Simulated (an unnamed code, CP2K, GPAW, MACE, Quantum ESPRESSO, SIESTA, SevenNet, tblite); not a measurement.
## Codes compared on twisted graphene bilayer, 46.83° (76 atoms)

Aim: run twisted graphene bilayer, 46.83° (76 atoms) in several programs and set results side by side. A plane-wave run serves as the reference.

Main program and level: Quantum ESPRESSO 7.5; Kohn-Sham DFT, PBE, SSSP efficiency 1.3.0 pseudopotentials, plane waves.

## Step 1: Starting point

The cell holds 76 atoms: 76 C. Cell: a = 10.723 Å, b = 10.723 Å, c = 15.530 Å, α = 90.0°, β = 90.0°, γ = 120.0°. It derives from C (graphene). Graphene (a = 2.46 Å) under graphene (a = 2.46 Å), bilayer, commensurate cell of 19 unit cells a layer, twist 46.83 deg; facing planes 3.53 Å apart as built; 12 Å of vacuum; minimised with a classical potential. Then every atom was moved at random, 0.05 Å r.m.s. a Cartesian component. Regions: layer 1, 38 atoms (38 C); layer 2, 38 atoms (38 C). Vacuum lies along c.

## Step 2: Plane-wave reference

pw.in reads:

```
&control
  calculation = 'scf'
  pseudo_dir = './pseudo'
  outdir = './tmp'
  disk_io = 'none'
  tprnfor = .true.
/
&system
  ibrav = 0
  nat = 76
  ntyp = 1
  ecutwfc = 45
  ecutrho = 360
  nosym = .true.
  occupations = 'smearing'
  smearing = 'fd'
  degauss = 0.003675
/
&electrons
  conv_thr = 3.8e-07
  electron_maxstep = 100
  mixing_beta = 0.2
  mixing_mode = 'local-TF'
  diagonalization = 'david'
/
ATOMIC_SPECIES
C 12.011 C.upf
CELL_PARAMETERS angstrom
10.72290 0.00000 0.00000
-5.36145 9.28630 0.00000
0.00000 0.00000 15.53000
ATOMIC_POSITIONS crystal
C 0.17339 0.76857 0.38610
C 0.19758 0.65484 0.39017
C 0.27697 0.03810 0.39085
C 0.30194 0.92077 0.39356
C 0.11757 0.13445 0.39171
C 0.13551 0.00944 0.38847
C 0.22345 0.40253 0.39453
C 0.24994 0.28070 0.39331
C 0.33490 0.67340 0.39073
C 0.34965 0.54205 0.39304
C 0.43229 0.92271 0.38907
C 0.45152 0.81758 0.39009
[... 60 atom lines left out ...]
C 0.91000 0.28963 0.60950
C 0.93335 0.43331 0.61106
C 0.96007 0.71749 0.60870
C 0.98437 0.85737 0.60804
K_POINTS gamma
```

Launch:

```sh
$ OMP_NUM_THREADS=1 mpirun -np 4 pw.x -in pw.in > output.txt
```

The log of the run:

```text
Program PWSCF
     gamma-point specific algorithms are used
     one sub-group per band group will be used
     scalapack distributed-memory algorithm (size of sub-group:  2*  2 procs)
     Parallelization info
     sticks:   dense  smooth     PW     G-vecs:    dense   smooth      PW
     Min        2544    1274    319               300888   106415   13301
     Max        2545    1276    326               300897   106422   13304
     Sum       10177    5101   1285              1203561   425669   53211
     bravais-lattice index     =            0
     lattice parameter (alat)  =      20.2633  a.u.
     unit-cell volume          =   10435.7345 (a.u.)^3
     number of atoms/cell      =           76
     number of atomic types    =            1
     number of electrons       =       304.00
[... lines left out ...]
     scf convergence threshold =      3.8E-07
[... lines left out ...]
     number of k points=     1  Fermi-Dirac smearing, width (Ry)=  0.0037
[... lines left out ...]
     total energy              =   -1403.63450514 Ry
[... lines left out ...]
     total energy              =   -1400.03272952 Ry
[... lines left out ...]
     total energy              =   -1401.10163247 Ry
[... lines left out ...]
     total energy              =   -1401.02733297 Ry
[... lines left out ...]
     total energy              =   -1401.02733264 Ry
[... lines left out ...]
     iteration # 20     ecut=    45.00 Ry     beta= 0.20
     negative rho (up, down):  3.495E-03 0.000E+00
     End of self-consistent calculation
          k = 0.0000 0.0000 0.0000 ( 26606 PWs)   bands (ev):
   -19.0904 -18.9629 -18.1367 -18.0224 -17.9773 -17.8952 -17.8699 -17.7969
   -17.7329 -17.7078 -17.6721 -17.5941 -17.5531 -17.5320 -15.8635 -15.7500
   -15.6346 -15.5187 -15.4732 -15.3735 -15.2900 -15.2610 -15.2180 -15.2032
[...]
2.8678   3.0303   3.0805   3.1704   3.5345   3.6314   3.6323   3.7632
     3.7941   3.8402   3.9148   4.0289   4.1240   4.1854   4.3743   4.4070
     4.4914   4.5617   5.2855   5.5107   5.5254   5.5356
     the Fermi energy is     0.4299 ev
!    total energy              =   -1401.02733306 Ry
     total all-electron energy =     -5791.098768 Ry
     estimated scf accuracy    <       0.00000023 Ry
     smearing contrib. (-TS)   =      -0.00000000 Ry
     internal energy E=F+TS    =   -1401.02733306 Ry
     The total energy is F=E-TS. E is the sum of the following terms:
     one-electron contribution =   -6077.68761362 Ry
     hartree contribution      =    3126.71778533 Ry
     xc contribution           =    -353.07696362 Ry
     ewald contribution        =    2371.78026841 Ry
     one-center paw contrib.   =    -468.76080956 Ry
     convergence has been achieved in  20 iterations
     negative rho (up, down):  3.495E-03 0.000E+00
     Forces acting on atoms (cartesian axes, Ry/au):
     atom    1 type  1   force =    -0.04926396    0.14343265    0.05238046
     atom    2 type  1   force =    -0.02696177   -0.12939049   -0.00591284
     atom    3 type  1   force =     0.10014793   -0.01976253    0.00692856
[...]
atom   75 type  1   force =     0.19403434    0.06185939    0.00573505
     atom   76 type  1   force =    -0.06318966    0.10637991    0.04106025
     Total force =     1.751548     Total SCF correction =     0.000772
     Message from routine punch:
     Nothing written, as per user request (disk_io='none')
```

It took 98 s on 4 MPI ranks of Arm Neoverse V2, shared host; peak memory 3.3 GiB; 6.5 min of CPU time.

Banners, paths, timers and routine set-up lines are dropped from the logs unmarked, and long logs keep their key lines alone; longer cuts are marked.

Numbers from this run:

```
r.m.s. force component : 2.982 eV/Å
longest force          : 12.83 eV/Å
```

## Step 3: Structure statistics

Normalised to the volume that the atoms fill. Pair distribution function in bins of 0.2 Å:

```
r (Å)  total
 1.20   0.10
 1.40   3.65
 1.60   0.62
 1.80   0.00
 2.00   0.00
 2.20   0.03
 2.40   2.00
 2.60   0.89
 2.80   0.90
 3.00   0.18
 3.20   0.00
 3.40   0.16
 3.60   0.65
 3.80   1.30
 4.00   0.44
 4.20   1.00
 4.40   0.61
 4.60   0.29
 4.80   0.61
 5.00   0.94
 5.20   0.72
 5.40   0.25
 5.60   0.45
 5.80   0.31
 6.00   0.30
 6.20   0.60
 6.40   0.61
 6.60   0.67
```

Bonds by pair of elements; cutoffs follow the first minimum of g(r), held within bounds set by covalent radii, and pairs that aren't listed don't count as bonded (cutoffs were set anew for this text, so counts can differ from the run's own analysis):

```
pair A-B  cutoff (Å)  bonds  mean length (Å)  spread (Å)  shortest (Å)  B about A  A about B
     C-C        1.85    114             1.42       0.069          1.24          3          3
```

How many atoms have how many bonded neighbours:

| element | mean | 3 |
| --- | --- | --- |
| C | 3 | 76 |

## Step 4: The ladder

The programs:
- CP2K 2026.2: Gaussian basis with GTH pseudopotentials and a plane-wave density; labels give functional, basis (MOLOPT sets; SR short-range, UZH the newer set with its own potentials), grid cutoff/relative cutoff and solver (OT: orbital transformation; TRS4, TC2, SIGN: linear-scaling purification with its sparsity filter), or its built-in tight binding.
- GPAW 26.7.0: PAW with atomic orbitals (LCAO), plane waves or a real-space grid of spacing h.
- MACE: machine-learned potential, published weights.
- Quantum ESPRESSO 7.5: plane waves; labels (QE) give functional, pseudopotential set and cutoffs of waves/density.
- SIESTA 5.4.2: numerical atomic orbitals, whose automatically made sets are far from complete, with PseudoDojo norm-conserving potentials that we converted to its format (checked against plane waves on the same files for H, C, O, Si, Ge and Ca alone); labels give functional, basis size, energy shift and mesh cutoff.
- SevenNet: machine-learned potential, published weights.
- tblite 0.8.0: extended tight binding, driven from Python.

All use the same cell and atoms; the electronic-structure runs use the same k-mesh, and an electronic temperature of 580 K (0.05 eV) where levels are smeared.

Differences are against the plane-wave reference, forces as r.m.s. over components; share is that over the reference's r.m.s. force, slope the least-squares factor from reference forces to these. Total energies of different programs have different zeros and aren't compared.

```
                                                                  run  Δ force, r.m.s. (meV/Å)  share (%)  slope  cores  CPU time  memory (GiB)
                                                            reference                        -          -      -      4   6.5 min           3.3
                CP2K BLYP, DZVP-MOLOPT-SR, 450/50 Ry, diagonalisation                     58.4       1.96  0.993      2         -             -
                                       CP2K GFN1-xTB, diagonalisation                      171       5.73  0.969      1         -             -
          CP2K PBE+D3(BJ), DZVP-MOLOPT-SR, 450/50 Ry, diagonalisation                     72.0       2.41  1.019      2         -             -
        CP2K PBE, DZVP-MOLOPT-SR, 157/50 Ry, diagonalisation (coarse)                     63.5       2.13  1.015      2         -             -
        CP2K PBE, DZVP-MOLOPT-SR, 450/30 Ry, diagonalisation (coarse)                     48.9       1.64  1.014      2         -             -
                 CP2K PBE, DZVP-MOLOPT-SR, 450/50 Ry, diagonalisation                     48.8       1.64  1.014      2         -             -
                       CP2K PBE, DZVP-UZH, 450/50 Ry, diagonalisation                     48.5       1.63  1.015      4         -             -
         CP2K PBE, SZV-MOLOPT-SR, 450/50 Ry, diagonalisation (coarse)                      790       26.5  1.262      1         -             -
                      CP2K PBE, TZV2P-UZH, 450/50 Ry, diagonalisation                     15.3      0.514  1.002      4         -             -
CP2K TPSS, PBE potentials, DZVP-MOLOPT-SR, 450/50 Ry, diagonalisation                     66.1       2.22  1.020      2         -             -
                                          GPAW PBE, LCAO dzp, h 0.2 Å                      206       6.92  1.059      1         -             -
                    GPAW PBE, LCAO dzp, h 0.2 Å, other mixer settings                      207       6.92  1.059      1         -             -
                             GPAW PBE, LCAO sz(dzp), h 0.2 Å (coarse)                      907       30.4  1.256      1         -             -
                            GPAW PBE, LCAO szp(dzp), h 0.2 Å (coarse)                      384       12.9  1.072      1         -             -
                                         GPAW PBE, plane waves 450 eV                     10.7      0.359  1.002      2         -             -
                                          MACE MP-0b2 small potential                      253       8.47  0.956      1         -             -
                               QE PBE, dojo-0.4.1-standard, 80/320 Ry                     6.11      0.205  1.000      4    12 min           2.1
                    QE PBE, sssp-1.3.0-efficiency, 30/240 Ry (coarse)                     37.0       1.24  1.008      2   3.5 min           1.7
                  SIESTA PBE, DZ, shift 0.01 Ry, mesh 300 Ry (coarse)                      460       15.4  1.145      1         -             -
                          SIESTA PBE, DZP, shift 0.01 Ry, mesh 300 Ry                      359       12.0  1.106      2         -             -
                  SIESTA PBE, SZ, shift 0.01 Ry, mesh 300 Ry (coarse)                     1135       38.1  1.328      1         -             -
                 SIESTA PBE, SZP, shift 0.01 Ry, mesh 300 Ry (coarse)                      723       24.2  1.196      1         -             -
       SIESTA vdW-DF, PBE potentials, DZP, shift 0.01 Ry, mesh 300 Ry                      344       11.5  1.101      2         -             -
                                                 SevenNet 0 potential                      191       6.40  0.973      1         -             -
                                              SevenNet l3i5 potential                      135       4.53  0.986      1         -             -
                                                      tblite GFN1-xTB                      171       5.74  0.969      1         -             -
                                                      tblite GFN2-xTB                      194       6.51  0.957      1         -             -
```

Rows marked coarse were listed beforehand as settings not expected to be converged; some can still land near the reference.

CPU time is summed over cores on a shared host, where runs went side by side, so it is rough. Memory under MPI is the largest rank's times the ranks.

Runs without a result: CP2K SCC-DFTB, diagonalisation (not converged, the SCF not settling).

Within one program, basis, potentials and functional, energies share a zero. Each run against its twin at the usual cutoff or grid and solver:

| run | twin | Δ energy (meV/atom) | Δ force, r.m.s. (meV/Å) | CPU time over the twin's |
| --- | --- | --- | --- | --- |
| CP2K PBE, DZVP-MOLOPT-SR, 157/50 Ry, diagonalisation | DZVP-MOLOPT-SR, 450/50 Ry, diagonalisation | -0.545 | 36.4 | - |
| CP2K PBE, DZVP-MOLOPT-SR, 450/30 Ry, diagonalisation | DZVP-MOLOPT-SR, 450/50 Ry, diagonalisation | -0.156 | 0.621 | - |
| GPAW PBE, LCAO dzp, h 0.2 Å, other mixer settings | LCAO dzp, h 0.2 Å | 0 | 1.18 | - |
| QE PBE, sssp-1.3.0-efficiency, 30/240 Ry | sssp-1.3.0-efficiency, 45/360 Ry | 104 | 37.0 | 0.54 (this twin ran on 4 cores) |

## Step 5: Outcome

- reference r.m.s. force component: 2.98 eV/Å
- nearest in forces: QE PBE, dojo-0.4.1-standard, 80/320 Ry, 0.20 %
- farthest in forces: SIESTA PBE, SZ, shift 0.01 Ry, mesh 300 Ry (coarse), 38 %

**Reading.** PBE on plane waves or a grid with other potentials, cutoffs or grids, coarse settings apart, differs from the reference by 0.20 % (QE PBE, dojo-0.4.1-standard, 80/320 Ry) to 0.36 % (GPAW PBE, plane waves 450 eV) of the r.m.s. force; this holds the reference's own error, so differences of a few per cent don't tell which side is nearer the exact PBE result. The PBE runs in local orbitals, coarse settings apart, differ by 0.51 % (CP2K PBE, TZV2P-UZH, 450/50 Ry, diagonalisation) to 12 % (SIESTA PBE, DZP, shift 0.01 Ry, mesh 300 Ry); basis, grid and potentials can all enter. Tight binding differs by 5.7 % (CP2K GFN1-xTB, diagonalisation) to 6.5 % (tblite GFN2-xTB); it is another model, with fitted parameters of its own, and the xTB methods hold dispersion. Machine-learned potentials differ by 4.5 % (SevenNet l3i5 potential) to 8.5 % (MACE MP-0b2 small potential); they were trained on other programs' data. Rows with another functional or a dispersion term differ by 2.0 % (CP2K BLYP, DZVP-MOLOPT-SR, 450/50 Ry, diagonalisation) to 12 % (SIESTA vdW-DF, PBE potentials, DZP, shift 0.01 Ry, mesh 300 Ry), which mixes the change of model with differences of basis and potentials, some of them made for another functional. Runs with settings chosen to be coarse differ by 1.2 % (QE PBE, sssp-1.3.0-efficiency, 30/240 Ry) to 38 % (SIESTA PBE, SZ, shift 0.01 Ry, mesh 300 Ry), their programs' other errors included. SIESTA PBE, SZ, shift 0.01 Ry, mesh 300 Ry stiffens the forces by a factor of 1.33 while following their directions (correlation 0.990); the slopes of the 5 SIESTA runs lie between 1.10 and 1.33. In the reference: no gap is quoted: the bands of a honeycomb sheet meet or nearly meet at one point of the zone, so the spacing of levels depends on whether the mesh holds it and on how the neighbours disturb the sheet. In the reference: By these cutoffs all C atoms have 3 bonded neighbours. Periodic xTB results under one method name differ between programs and library versions. Machine-learned potentials mimic data converged in k, so the reference's own k-point error enters their differences. The reference's PBE has no dispersion term, which matters for the binding between molecules or layers. One k-point is far too coarse for the carbon or group-IV sheet, and it can put spurious forces of up to about 1 eV/Å on the sheet's atoms. The electronic-structure runs sample only Γ, in a cell whose shortest periodic width is 9 Å.

[Also dropped from logs without a mark: logging warnings of Python, and SIESTA's first energy breakdown and zero terms.]

[Logs are printed without paths, hosts, clocks, repeated set-up lines and the standing remarks that a program may print on its own settings, such as how far it seeks lower states.]

[Hosts, paths, dates, database ids (printed as entryN), source tags and the programs' standing remarks are cut or masked in the printed files.]
